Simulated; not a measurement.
# Spin valve V(110) / 2 Fe(110) / 7 V(110) / 2 Fe(110) / V(110) and its spacer series

How do magnetoresistance and coupling change with the spacer in V(110) / 2 Fe(110) / 7 V(110) / 2 Fe(110) / V(110)?

Main program and level: unnamed code; plane-wave DFT, PBE, PAW files, collinear spin; ballistic transport by layer matching (Landauer), zero bias; PAW set soft_1.

**1. Set-up**

The cell holds 20 atoms: 16 V and 4 Fe. Its edges and angles: a = 2.621 Å, b = 2.621 Å, c = 41.511 Å, α = 90.0°, β = 90.0°, γ = 109.5°. It derives from V and Fe. Regions: lead, 9 atoms (9 V); films, 11 atoms (4 Fe and 7 V). The structure is stacked along c, and the current runs across the ab planes.

**2. Parallel, 7-layer spacer**

Two magnetic films with parallel starting moments sit in the lead. A narrow smearing and a dense mesh are used since the coupling energy is a small difference of large numbers. Energies from -0.27 to 0.27 eV in steps of 0.036 eV cover the slope of the Fermi function at 300 K, so the program can form a conductance.

g

input.yaml

```yaml
crystal:
  lattice:
    - [1.513, -2.1397051199, 0.0]
    - [1.513, 2.1397051199, 0.0]
    - [0.0, 0.0, 41.5107842533]
  atoms:
    - { symbol: V, position: [0.0, 0.0, 0.0257728824] }
    - { symbol: V, position: [0.5, 0.5, 0.0773186471] }
    - { symbol: V, position: [0.0, 0.0, 0.1288644119] }
    - { symbol: V, position: [0.5, 0.5, 0.1804101766] }
    - { symbol: Fe, position: [0.0, 0.0, 0.2280915295], spin: 3.0 }
    - { symbol: Fe, position: [0.5, 0.5, 0.2719084705], spin: 3.0 }
    - { symbol: V, position: [0.0, 0.0, 0.3195898234] }
    - { symbol: V, position: [0.5, 0.5, 0.3711355881] }
    - { symbol: V, position: [0.0, 0.0, 0.4226813529] }
    - { symbol: V, position: [0.5, 0.5, 0.4742271176] }
    - { symbol: V, position: [0.0, 0.0, 0.5257728824] }
    - { symbol: V, position: [0.5, 0.5, 0.5773186471] }
    - { symbol: V, position: [0.0, 0.0, 0.6288644119] }
    - { symbol: Fe, position: [0.5, 0.5, 0.6765457648], spin: 3.0 }
    - { symbol: Fe, position: [0.0, 0.0, 0.7203627057], spin: 3.0 }
    - { symbol: V, position: [0.5, 0.5, 0.7680440586] }
    - { symbol: V, position: [0.0, 0.0, 0.8195898234] }
    - { symbol: V, position: [0.5, 0.5, 0.8711355881] }
    - { symbol: V, position: [0.0, 0.0, 0.9226813529] }
    - { symbol: V, position: [0.5, 0.5, 0.9742271176] }
magnetization:
  spin_polarized: true
kpoints:
  mp_grid: { grid: [17, 17, 1] }
hamiltonian:
  xc: pbe
  pseudopotentials: { kind: paw, paw: { folder: soft_1 } }
scf:
  occupations: { method: fermi_dirac, width: 0.05 }
output:
  transmission:
    leads: [[0, 1]]
    kmesh: [20, 20]
    e_range: [-0.27, 0.27]
    de: 0.036
  write_potential: true
  write_density: true
  volumetric_format: npy
```

Run with:

```
$ dft run input.yaml --threads 8 --pin off --max-ram 15360MiB --backend cpu --events-out ev --progress --plain --runs-dir out
```

Numbers of over 12 decimals in the logs are rounded to 6 here.

What it wrote:

```text
Engine: dft, x86_64-unknown-linux-gnu
Pseudopotentials: kind: paw
Pseudopotential: V, paw, valence charge 13, recommended cutoff 420 eV (normal), soft_1/V.paw
Pseudopotential: Fe, paw, valence charge 16, recommended cutoff 420 eV (normal), soft_1/Fe.paw
Functional definition: PBE
  parameter kappa = 0.804
  parameter beta = 0.066725
  exchange = pbe_x(kappa = kappa, mu = beta*pi^2/3)
  correlation = pbe_c(beta = beta)
Crystal: 20 atoms, lattice volume = 268.772 Å³
Basis set: ecut = 420 eV, 5245 PW (Γ)
Bands: 171, of which v1, the nominal top of the filled ones, is band 136 counted from 1 (135 counted from 0)
Symmetry: 8 space group operations
Space group: Cmmm (ITA 65), of the structure as read, at distance tolerance 6.5e-5 Å
Magnetic group: BNS 65.481 (UNI 579), of the structure as read, at distance tolerance 6.5e-5 Å
k-points: 81 of 289
Non-local potential: V, projectors of the file, l = 0: 3, l = 1: 2, l = 2: 3, l = 3: 1
Non-local potential: Fe, projectors of the file, l = 0: 3, l = 1: 2, l = 2: 3, l = 3: 1
PAW form: soft (Blöchl's): semilocal exchange-correlation on the pseudo side does not see the compensation charge
PAW one-centre angular grid: V, 590 points (default); XC on 64 Gauss nodes
PAW one-centre angular grid: Fe, 590 points (default); XC on 64 Gauss nodes
Initial density: superposition of atomic densities (chi_scale 0.1, normalization cell)
Starting moments: Σ|m| = 12 μB on 4 of 20 sites
Initial wavefunctions: pseudopotential atomic-orbital guess
Functional: x = pbe(κ = 0.804, μ = 0.219515), c = pbe(β = 0.066725)
SCF iter   1: F=—  HF=-64529.483777 eV  |F-HF|=—  |Δ(HF+E_count)|=         —  Δρ=1.06e-1 (↑1.06e-1 ↓3.62e-2)  dr2=2.47e2  dr2_m=7.68e0  M=5.219 μB ∫|m|=7.534 μB  β_m=0.30  ethr=3.10e-3  ⟨swp⟩=4.1  Hψ=82715  notcnv=0  defer=138
Mixer restart at iter 1: flushing history
preconditioner: auto → Kerker (q_TF=auto, 2.734 Å⁻¹)  [metal: Δε(μ)=0.000 eV  Ē_g=3.706 eV  σ=0.050 eV  W_gap=0.00  n_scr=88 (ndim 8)  ℏωp=24.0 eV  f_vac=0.000  D(μ)=26.65/eV (n_scr^D=338)]
spin=Collinear: Kerker preconditioning applied to the charge; magnetization (m = ρ↑ − ρ↓) channel mixes plain (no charge-response kernel on spin).
SCF iter   2: F=—  HF=-64519.417200 eV  |F-HF|=—  |Δ(HF+E_count)|=    1.01e1  Δρ=2.66e-2 (↑2.66e-2 ↓2.34e-2)  dr2=1.78e1  dr2_m=3.44e-1  M=7.509 μB ∫|m|=9.854 μB  β_m=0.33  ethr=3.10e-3  ⟨swp⟩=2.7  Hψ=54480  notcnv=0  defer=2811
SCF iter   3: F=—  HF=-64519.053841 eV  |F-HF|=—  |Δ(HF+E_count)|=   3.63e-1  Δρ=1.92e-2 (↑1.92e-2 ↓1.40e-2)  dr2=3.60e1  dr2_m=2.36e-1  M=7.029 μB ∫|m|=9.911 μB  β_m=0.37  ethr=3.10e-3  ⟨swp⟩=2.1  Hψ=38985  notcnv=0  defer=2723
SCF iter   4: F=—  HF=-64519.702962 eV  |F-HF|=—  |Δ(HF+E_count)|=   6.49e-1  Δρ=1.06e-2 (↑8.49e-3 ↓1.06e-2)  dr2=1.53e0  dr2_m=1.06e-1  M=6.864 μB ∫|m|=10.012 μB  β_m=0.40  ethr=3.10e-3  ⟨swp⟩=2.1  Hψ=32068  notcnv=0  defer=2699
SCF iter   5: F=—  HF=-64520.435507 eV  |F-HF|=—  |Δ(HF+E_count)|=   7.33e-1  Δρ=8.90e-3 (↑6.51e-3 ↓8.90e-3)  dr2=9.55e-1  dr2_m=2.40e-2  M=6.544 μB ∫|m|=10.161 μB  β_m=0.50  ethr=5.64e-4  ⟨swp⟩=2.5  Hψ=39853  notcnv=0  defer=2601
SCF iter   6: F=—  HF=-64520.802520 eV  |F-HF|=—  |Δ(HF+E_count)|=   3.67e-1  Δρ=7.56e-3 (↑6.21e-3 ↓7.56e-3)  dr2=3.82e0  dr2_m=6.48e-3  M=6.441 μB ∫|m|=10.193 μB  β_m=0.55  ethr=3.51e-4  ⟨swp⟩=2.5  Hψ=38002  notcnv=0  defer=2553  recentre
SCF iter   7: F=—  HF=-64520.953504 eV  |F-HF|=—  |Δ(HF+E_count)|=   1.51e-1  Δρ=9.00e-3 (↑8.40e-3 ↓9.00e-3)  dr2=7.92e0  dr2_m=3.45e-3  M=6.406 μB ∫|m|=10.220 μB  β_m=0.44  ethr=3.51e-4  ⟨swp⟩=2.7  Hψ=37077  notcnv=0  defer=2528
SCF iter   8: F=—  HF=-64520.892177 eV  |F-HF|=—  |Δ(HF+E_count)|=   6.13e-2  Δρ=2.56e-3 (↑2.01e-3 ↓2.56e-3)  dr2=5.59e-1  dr2_m=3.28e-3  M=6.227 μB ∫|m|=10.294 μB  β_m=0.54  ethr=3.51e-4  ⟨swp⟩=2.4  Hψ=33347  notcnv=0  defer=2343
SCF iter   9: F=—  HF=-64520.902338 eV  |F-HF|=—  |Δ(HF+E_count)|=   1.02e-2  Δρ=4.00e-3 (↑3.47e-3 ↓4.00e-3)  dr2=4.56e-1  dr2_m=2.91e-3  M=6.191 μB ∫|m|=10.385 μB  β_m=0.40  ethr=2.05e-4  ⟨swp⟩=2.3  Hψ=32093  notcnv=0  defer=2329
[...]
SCF iter  17: F=—  HF=-64520.892090 eV  |F-HF|=—  |Δ(HF+E_count)|=   5.02e-6  Δρ=6.80e-5 (↑6.57e-5 ↓6.80e-5)  dr2=2.68e-4  dr2_m=8.81e-7  M=5.920 μB ∫|m|=10.738 μB  β_m=0.73  ethr=2.35e-7  ⟨swp⟩=1.1  Hψ=27725  notcnv=0  defer=2301
SCF iter  18: F=—  HF=-64520.892095 eV  |F-HF|=—  |Δ(HF+E_count)|=   4.22e-6  Δρ=9.25e-5 (↑9.25e-5 ↓7.55e-5)  dr2=1.05e-4  dr2_m=5.45e-7  M=5.917 μB ∫|m|=10.741 μB  β_m=0.58  ethr=9.86e-8  ⟨swp⟩=2.0  Hψ=35419  notcnv=0  defer=2301
SCF iter  19: F=—  HF=-64520.892107 eV  |F-HF|=—  |Δ(HF+E_count)|=   1.23e-5  Δρ=2.30e-5 (↑2.30e-5 ↓2.13e-5)  dr2=1.79e-5  dr2_m=1.56e-7  M=5.920 μB ∫|m|=10.740 μB  β_m=0.57  ethr=3.87e-8  ⟨swp⟩=2.0  Hψ=36350  notcnv=0  defer=2302
SCF iter  20: F=—  HF=-64520.892108 eV  |F-HF|=—  |Δ(HF+E_count)|=   1.15e-6  Δρ=2.19e-5 (↑2.19e-5 ↓1.79e-5)  dr2=1.95e-5  dr2_m=6.37e-8  M=5.920 μB ∫|m|=10.741 μB  β_m=0.60  ethr=6.60e-9  ⟨swp⟩=2.0  Hψ=34465  notcnv=0  defer=2302
SCF iter  21: F=—  HF=-64520.892109 eV  |F-HF|=—  |Δ(HF+E_count)|=   1.22e-6  Δρ=6.80e-6 (↑6.80e-6 ↓3.93e-6)  dr2=1.97e-6  dr2_m=2.08e-8  M=5.920 μB ∫|m|=10.741 μB  β_m=0.64  ethr=6.60e-9  ⟨swp⟩=1.8  Hψ=30247  notcnv=0  defer=2302
SCF iter  22: F=—  HF=-64520.892109 eV  |F-HF|=—  |Δ(HF+E_count)|=   8.22e-8  Δρ=3.09e-6 (↑3.09e-6 ↓2.61e-6)  dr2=3.10e-7  dr2_m=8.00e-9  M=5.919 μB ∫|m|=10.741 μB  β_m=0.69  ethr=7.24e-10  ⟨swp⟩=2.0  Hψ=32087  notcnv=0  defer=2302
SCF iter  23: F=—  HF=-64520.892109 eV  |F-HF|=—  |Δ(HF+E_count)|=   5.57e-8  Δρ=2.95e-6 (↑2.95e-6 ↓2.60e-6)  dr2=1.38e-7  dr2_m=4.29e-9  M=5.919 μB ∫|m|=10.742 μB  β_m=0.64  ethr=1.14e-10  ⟨swp⟩=2.0  Hψ=35431  notcnv=0  defer=2302
SCF iter  24: F=—  HF=-64520.892109 eV  |F-HF|=—  |Δ(HF+E_count)|=  5.60e-10  Δρ=1.36e-6 (↑1.36e-6 ↓1.26e-6)  dr2=8.27e-8  dr2_m=2.18e-9  M=5.919 μB ∫|m|=10.742 μB  β_m=0.67  ethr=5.06e-11  ⟨swp⟩=2.0  Hψ=36057  notcnv=0  defer=2302
SCF iter  25: F=—  HF=-64520.892109 eV  |F-HF|=—  |Δ(HF+E_count)|=   4.10e-9  Δρ=2.40e-6 (↑2.04e-6 ↓2.40e-6)  dr2=5.13e-7  dr2_m=6.85e-10  M=5.919 μB ∫|m|=10.742 μB  β_m=0.61  ethr=3.04e-11  ⟨swp⟩=2.0  Hψ=32404  notcnv=0  defer=2302
SCF iter  26: F=-64520.892109 eV  HF=-64520.892109 eV  |F-HF|=8.01e-8  |Δ(HF+E_count)|=   2.09e-9  Δρ=1.46e-6 (↑1.36e-6 ↓1.46e-6)  dr2=8.11e-8  dr2_m=1.33e-10  M=5.919 μB ∫|m|=10.742 μB  ethr=3.04e-11  ⟨swp⟩=6.8  Hψ=80501  notcnv=0
SCF 1 converged in 26 iterations: F = -64520.892109 eV  dr2 = 8.11e-8
  greatest PAW one-centre occupation: 1.000 electrons in one spin orbital (limit 2), on the Fe atom at site 14 (counted from 0), in its partial waves of l = 1
transmission: 1185 of 11766 steps passed
transmission: 2367 of 11766 steps passed
[...]
transmission: 11766 of 11766 steps passed
SCF converged after 26 iterations
Magnetization: 5.9189 μB (138.9595 up, 133.0405 down)
Absolute magnetization: 10.7425 μB (∫|ρ↑−ρ↓|, with the PAW one-centre terms)
Spin contamination: 2.2614 ħ² per cell (⟨S²⟩ above its minimum at these occupations)
Per-site moments (μB) at R_I (Å): [(-0.011140, 1.080995), (-0.015008, 1.080995), (-0.043235, 1.080995), (-0.353660, 1.027676), (2.050515, 0.975933), (2.050743, 0.975933), (-0.355241, 1.027676), (-0.046533, 1.080995), (-0.017449, 1.080995), (-0.022642, 1.080995), (-0.017449, 1.080995), (-0.046533, 1.080995), (-0.355241, 1.027676), (2.050743, 0.975933), (2.050515, 0.975933), (-0.353660, 1.027676), (-0.043235, 1.080995), (-0.015008, 1.080995), (-0.011140, 1.080995), (0.00434959, 1.080995)]
Free energy (F): -64520.892109 eV
Harris-Foulkes:  -64520.892109 eV  (|F-HF|=8.01e-8)
Internal energy: -64520.639761 eV  (E = F + TS)
E sigma→0 (E₀):  -64520.765935 eV
Entropy (-TS):   -0.252348 eV (-12.617 meV/atom)
Fermi energy:    16.347976 eV
--- Per-component energies (eV) ---
  E_band       = -3352.312228
  E_kinetic    = 6040.491350
  E_local      = -31463.798907  (includes V_loc(G=0)·N_el)
  E_nonlocal   = 2453.151097
  E_hartree    = 13597.992316
  E_xc         = -2281.187507
  E_vxc        = -2894.300681  (∫ρ·V_xc dr)
  E_paw        = -23527.166651  (= ΣΔE_a)
  E_vpaw       = -4683.827603  (= ΣTr[D̂ρ^β])
  E_aug_tail   = 0.012467  (compensation charges beyond the density's cutoff)
  E_ewald      = -29340.133926
  E_smearing   = -0.252348  (= −TS)
  E_closure    = -0.000000  (closes the sum)
  Σ components = -64520.892109   (vs F -64520.892109, Δ=0.00e0)
--- Band table (eV; the first three rows and the last of 162) ---
  k-point 0 ↑: bands = [... 132 lower, 16.4236, 16.4477, 16.4668, 16.5066, 16.5519, 16.6179, 16.6225, 16.6505, ... 31 higher]
  k-point 1 ↑: bands = [... 132 lower, 16.3363, 16.3751, 16.4197, 16.4530, 16.5260, 16.5571, 16.5739, 16.6242, ... 31 higher]
  k-point 2 ↑: bands = [... 132 lower, 16.2067, 16.2491, 16.3172, 16.3363, 16.3794, 16.4315, 16.4805, 16.4853, ... 31 higher]
  k-point 80 ↓: bands = [... 132 lower, 17.4205, 17.4518, 17.4706, 17.4709, 17.5089, 17.9243, 17.9489, 17.9717, ... 31 higher]
--- Transmission ---
  basis      : 63 plane waves across, 53 finite elements along
  points     : 111, standing for a mesh of 20 x 20
  filling    : by the input's occupations and mesh, since the crystals that have channels conduct as metals do. If one of these is a semiconductor, that mesh has misplaced its level
  energies   : 16 from -0.270000 to 0.270000 eV about the Fermi level, 0.036000 eV apart; the leads are filled to 0.000000 eV, and channels, transmission and decay are at 0.018000 eV
  crystal 0  : V1, at the sites [0, 1], period 2.1397 Å, over 19.26 Å; its Hamiltonian steps by up to 5.7 meV
    offset         : up to 0.0000 Å between an atom of the period and one for which it stands
    filled         : 5.0 meV over the level at which it is neutral
    channels       : 1.627500e0 up, 1.627500e0 down
    conductance    : 2.0357e15 S/m² at 300 K; may be off by some 0.0 % by where its bands' edges are placed, 7.6 % from the k-mesh, 0.7 % from the distance to neutral
    slowest decay  : 0.0195 /Å at (-0.2500, 0.1000)
  junction   : crystal 0 to crystal 0, -0.70 to 38.67 Å
    transmission   : 3.261989e-1 up, 6.261756e-1 down
    conductance    : 5.6501e14 S/m² at 300 K (6.2993e14 on every other point, 5.6695e14 on every other energy)
    error estimate : 0.3 % from the energy spacing and 0.4 % from band edges of the leads and from resonances (wavevectors taken as independent; lower de), 11.2 % from the k-mesh, 10.6 % from the steps of its leads' Hamiltonians or their offsets (lay more layers), 0.4 % from the distance to neutral
    resistance     : 1.2031e-3 Ω µm² beyond half of each lead's own
```

The job ended after 6.2 min (8 threads of Intel Xeon at 2.70GHz, shared host; peak memory 5.8 GiB; 39 min of CPU time).

In the SCF lines HF is the Harris–Foulkes energy and dr2 the Hartree energy of the density residual, in eV; the loop may stop once dr2 is under the threshold and the program's other checks hold. Hψ counts applications of the Hamiltonian.

Numbers from this step:

```yaml
free_energy: -64520.8921 eV
energy_at_zero_smearing: -64520.7659 eV
fermi_energy: 16.35 eV
magnetization: 5.919 μB
absolute_magnetization: 10.74 μB
cell_area: 6.475 Å²
step_of_the_lead_s_potential: 5.7 meV
ballistic_conductance_of_the_lead: 2.04e15 S/m²
estimated_errors_of_the_lead_s_conductance: 0, 7.6, 0.7 % (band edges, k-mesh, distance from neutral)
lead_conductance_per_cell: 1.701 G₀
conductance_of_the_junction: 5.65e14 S/m²
junction_conductance_per_cell: 0.4722 G₀
estimated_errors_of_the_junction_s_conductance: 0.3, 0.4, 11.2, 10.6, 0.4 % (energy step, band edges, k-mesh, leads' steps, distance from neutral)
area_resistance_that_the_stack_adds_contact_term_taken_off_spin_by_spin: 1.203 fΩ m²
```

Per spin. The transmission, zone mean by energy, zero at the Fermi level:

```
energy (eV)   T up  T down
     -0.270  0.188   0.684
     -0.234  0.236   0.762
     -0.198  0.225   0.730
     -0.162  0.224   0.700
     -0.126  0.296   0.706
     -0.090  0.312   0.720
     -0.054  0.335   0.655
     -0.018  0.315   0.647
      0.018  0.326   0.626
      0.054  0.301   0.612
      0.090  0.315   0.570
      0.126  0.292   0.565
      0.162  0.285   0.544
      0.198  0.300   0.534
      0.234  0.302   0.484
      0.270  0.315   0.444
```

Per spin. Table of open channels, zone mean by energy, zero at the Fermi level:

```csv
energy (eV),lead up,lead down
-0.270,1.82,1.82
-0.234,2.00,2.00
-0.198,2.02,2.02
-0.162,1.97,1.97
-0.126,1.94,1.95
-0.090,1.82,1.82
-0.054,1.83,1.83
-0.018,1.79,1.78
0.018,1.63,1.63
0.054,1.54,1.54
0.090,1.53,1.53
0.126,1.48,1.48
0.162,1.45,1.47
0.198,1.41,1.41
0.234,1.36,1.36
0.270,1.36,1.36
```

Transmission over k1 and k2. At -0.0180 eV from the Fermi level (the log's summary may quote the solved energy on the other side of it), spin up.

log10 of the mean of each cell. Values, 12 rows by 16 columns:
```
-0.6 -0.1 -0.5 -2.1 -0.4 -0.8 -0.7  0.1  0.0  0.0 -0.1 -0.2 -0.5 -0.7 -1.9 -2.7
-1.1 -0.8 -1.1 -0.9 -1.0 -0.5 -0.9 -0.9 -0.4 -0.2 -0.2 -0.2 -0.3 -0.6 -0.8 -1.4
-1.0 -0.5 -1.8 -0.7 -1.2 -0.6 -1.1 -2.4 -1.2 -0.4 -0.4 -0.8 -0.7 -0.5 -0.2 -0.7
-0.3 -0.8 -0.6 -0.3 -1.7 -1.9 -0.7 -1.1 -0.9 -1.3 -1.2 -1.2 -0.9 -0.3 -0.1 -0.2
-0.5 -0.3 -0.7 -1.1 -2.1 -0.7 -0.5 -1.3 -0.4 -1.1 -1.3 -1.4 -0.4 -0.3 -0.3  0.0
 0.2  0.1 -0.4 -1.3 -1.5 -1.0 -0.6 -1.1 -1.6 -0.6 -0.7 -0.9 -0.8 -0.6 -0.1  0.1
-0.1  0.0 -0.2 -0.5 -0.4 -1.3 -1.1 -0.8 -0.6 -2.0 -0.7 -1.1 -2.4 -2.1 -0.4  0.0
-0.5 -0.1 -0.2 -0.3 -0.9 -1.2 -1.5 -1.1 -0.8 -0.7 -0.5 -1.4 -1.0 -0.5 -0.8 -1.1
-0.4 -0.3 -0.1 -0.6 -0.9 -1.3 -0.7 -0.5 -1.1 -2.5 -1.9 -1.7 -1.3 -0.7 -0.8 -0.3
-1.4 -0.7 -0.6 -0.6 -0.4 -0.3 -0.2 -0.4 -0.9 -2.1 -0.7 -0.4 -1.0 -0.6 -1.4 -1.9
-1.4 -2.1 -1.3 -0.4 -0.2 -0.1 -0.2  0.0 -0.1 -0.2 -0.8 -0.5 -0.9 -1.5 -0.7 -0.1
-0.3 -1.3 -1.5 -1.5 -0.7 -0.2 -0.4  0.0  0.2  0.0 -1.3 -0.3 -0.6 -1.5 -0.6 -0.3
```
Columns: k1 (b1) from -0.5 to 0.45; rows upwards: k2 (b2) from -0.5 to 0.45.

Open channels over k1 and k2. At -0.0180 eV from the Fermi level (the log's summary may quote the solved energy on the other side of it), spin up.

Ten even steps from '_' (0.00) to '@' (4.00):
```
++++++++::::::__++++++++++##::::::++++++
++++++++::::::__++++++++++##::::::++++++
++++++++++::::++__++++++####::::::::++++
::::::++::::::++____++__::::::::::::::::
::::::::::++++@@@@++++++++++::::::::::::
::::::::::++++##++++++++++++++::::::::::
++____++++@@##++##########++++++::######
++++++____@@++##############++++::##++++
++++++++__++++##############++++__++++++
++++++++++++++##############++++++++++++
++++++++__++++##############++++__++++++
++++++##::++++##############++@@____++++
++######::++++++##########++##@@++++____
::::::::::::++++++++++++++##++++::::::::
::::::::::::::++++++++++@@@@++++::::::::
::::::::::::::::::__++____++::::::++::::
++++++::::::::####++++++__++::::++++++++
++++++++::::::##++++++++++__::::::++++++
++++++++::::::##++++++++++__::::::++++++
++++++++::::::++++++++++++++::::::++++++
```
Columns: k1 (b1) from -0.5 to 0.45; rows upwards: k2 (b2) from -0.5 to 0.45.

The lead's potential steps by 5.7 meV from period to period, small in itself. The program estimates the junction's conductance to 11 % from the k-mesh, 0.4 % from the leads' distance from neutral and 11 % from their steps.

By hand: 1/G − 1/G_lead = 1/0.5650 − 1/2.036 = 1.28 fΩ m² with G in 10¹⁵ S/m²; the program, which takes the two spins apart, gives 1.20.

(Part 1 of 3 ends here.)

[Logs are printed without paths, hosts, clocks, repeated set-up lines and the standing remarks that a program may print on its own settings, such as how far it seeks lower states.]

[Hosts, paths, dates, database ids (printed as entryN), source tags and the programs' standing remarks are cut or masked in the printed files.]
